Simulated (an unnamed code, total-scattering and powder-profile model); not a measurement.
# Local structure from G(r)

The sample is crystalline CuGe. G(r) = 4πr[ρ(r) − ρ₀] is calculated in real space: each pair gives a Gaussian of variance (Ui + Uj)(1 − δ₂/r² + Qbroad²r²) and weight bi bj/⟨b⟩², damped by exp(−(Qdamp r)²/2) and cut at Qmax. Settings: neutron weights, Uiso Ge 0.0102, Cu 0.0094 Å², Qmax 40 Å⁻¹, Qdamp 0.006 Å⁻¹, Qbroad 0.02 Å⁻¹, δ₂ 0 Å², r up to 15.0 Å.

r in Å, G in Å⁻²: 0.90 -0.8, 1.00 -0.9, 1.10 -1.0, 1.20 -1.1, 1.30 -1.1, 1.40 -1.2, 1.50 -1.3, 1.60 -1.4, 1.70 -1.5, 1.80 -1.6, 1.90 -1.7, 2.00 -1.8, 2.10 -1.9, 2.20 -1.9, 2.30 -1.9, 2.40 -1.2, 2.50 1.5, 2.60 6.4, 2.70 10.0, 2.80 8.1, 2.90 3.0, 3.00 -0.9, 3.10 -2.4, 3.20 -2.8, 3.30 -2.9, 3.40 -3.0, 3.50 -2.8, 3.60 -2.1, 3.70 -0.7, 3.80 0.6, 3.90 0.5, 4.00 -1.1, 4.10 -2.7, 4.20 -3.5, 4.30 -3.5, 4.40 -2.5, 4.50 0.8, 4.60 6.4, 4.70 10.0, 4.80 7.5, 4.90 1.7, 5.00 -2.5, 5.10 -3.8, 5.20 -3.0, 5.30 -0.9, 5.40 1.1, 5.50 0.7, 5.60 -1.6, 5.70 -3.3, 5.80 -2.9, 5.90 -0.1, 6.00 3.5, 6.10 4.8, 6.20 2.3, 6.30 -1.6, 6.40 -3.9, 6.50 -3.8, 6.60 -2.7, 6.70 -2.6, 6.80 -3.4, 6.90 -2.9, 7.00 1.4, 7.10 8.3, 7.20 11.7, 7.30 7.8, 7.40 0.9, 7.50 -3.5, 7.60 -4.7, 7.70 -4.8, 7.80 -4.4, 7.90 -3.1, 8.00 -0.1, 8.10 3.1, 8.20 3.9, 8.30 1.6, 8.40 -0.7, 8.50 -0.8, 8.60 -0.4, 8.70 -1.2, 8.80 -2.2, 8.90 -1.5, 9.00 -0.2, 9.10 -0.9, 9.20 -2.4, 9.30 -2.1, 9.40 -0.7, 9.50 0.7, 9.60 2.9, 9.70 6.8, 9.80 9.5, 9.90 6.9, 10.00 0.4, 10.10 -4.9, 10.20 -6.4, 10.30 -4.7, 10.40 -1.7, 10.50 0.9, 10.60 1.3, 10.70 -0.8, 10.80 -3.4, 10.90 -4.4, 11.00 -3.2, 11.10 -0.3, 11.20 2.0, 11.30 1.7, 11.40 0.2, 11.50 -0.1, 11.60 1.1, 11.70 2.9, 11.80 5.0

Q: Which pairs make the first peaks, at what distances and how many?

| maximum (Å) | G (Å⁻²) | heaviest pairs near it |
| --- | --- | --- |
| 2.72 | 10.1 | Ge–Cu 2.709 Å, 8 per Ge on average; Ge–Ge 2.742 Å, 4 per Ge on average; Cu–Cu 2.742 Å, 4 per Cu on average |
| 3.84 | 0.8 | Ge–Ge 3.784 to 3.878 Å, 6 per Ge on average; Cu–Cu 3.784 to 3.878 Å, 6 per Cu on average |

Weights bi bj/⟨b⟩² an atom pair: Ge–Ge 1.06, Ge–Cu 1.00, Cu–Cu 0.94.

Some elements scatter nearly alike (Ge and Cu), so their split among the neighbours comes from the model, not from G(r).

Below the shortest distance G follows −4πρ₀r with ρ₀ = 0.0703 Å⁻³, a slope of -0.883 Å⁻³. The cut at Qmax adds ripples of period 2π/Qmax = 0.16 Å.

The structure:

Space group P4/mmm (no. 123), a = 2.7425 Å, c = 3.7837 Å.

| site | atom | x | y | z |
| --- | --- | --- | --- | --- |
| 1d | Ge | 1/2 | 1/2 | 1/2 |
| 1a | Cu | 0 | 0 | 0 |

The structure is made up (other elements in a known structure type) and was relaxed with DFT (PBEsol) in that symmetry; it need not be stable.

The run (unnamed code, cell relaxation, PBEsol, spin-polarised, CuGe, 2 atoms, k-mesh 9×9×7, cutoff 420 eV) took 9.2 s on 4 threads of Arm Neoverse V1, shared host.

[A formula made up here can match a known compound.]
